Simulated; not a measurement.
Entries from a set of simulations; values are calculated unless marked as measured.

### Relaxing random alloy of the diamond Si-Ge line, x = 0.75 (64 atoms)

The cell holds 64 atoms: 48 Ge and 16 Si. Cell: a = 11.359 Å, b = 11.361 Å, c = 11.356 Å, α = 90.0°, β = 90.0°, γ = 90.0°. It derives from Si (diamond Si-Ge) and Ge, repeated 2×2×2. diamond Si-Ge: 64 atoms, 48 of 64 Si sites given to Ge at random, cell and internal coordinates interpolated linearly between the end members (Vegard's rule), displaced by a Gaussian of 0.02 Å. Lattice constants are starting values near those of PBE; then relaxed.

| Quantity | Value |
| --- | --- |
| method | Kohn-Sham DFT, PBE, PAW (set soft_2), plane waves (and 3 further levels or steps) |
| program | unnamed code |
| settings of one run | cutoff 420 eV, 1×1×1 k-mesh, Fermi-Dirac occupations, smearing width 0.025 eV, threads 4, repeats 1×1×1, PAW set soft 2 |
| cost | 7 runs, 22 min in all on 4 threads of Arm Neoverse V1, shared host (the runs of this entry) |
| notes | One k-point samples the zone, so gaps and level spacings can miss the band edges. The highest filled and lowest empty levels differ by 0.226 eV (at Γ alone); a semilocal functional tends to put such gaps too low. The host structure and its lattice constant were typed by rule, without a check against the phase diagram. Only the Γ point is sampled in the main run, in a cell whose shortest periodic width is 11 Å. |
| energy change in the relaxation | -15.24 meV/atom |
| r.m.s. displacement | 0.06 Å |
| largest displacement | 0.125 Å |
| free energy per atom | -3380.0456 eV/atom |
| density | 4.46 g/cm³ |
| pressure | 0.0004491 GPa |
| r.m.s. force component | 0.00083 eV/Å |
| spacing of highest filled and lowest empty level | 0.2255 eV |
| wall time of the 7 DFT runs | 22 min |

Relaxation lowers the energy by 15.2 meV/atom and moves atoms by 0.06 Å r.m.s.; the r.m.s. force component goes from 0.36 to 8.3e-4 eV/Å. Displacements are taken in the final cell, so they leave out its strain. By the final cutoffs no bond was broken or made. The cell shrank by 0.4 % in volume.

[Hosts, paths, dates, database ids (printed as entryN), source tags and the programs' standing remarks are cut or masked in the printed files.]
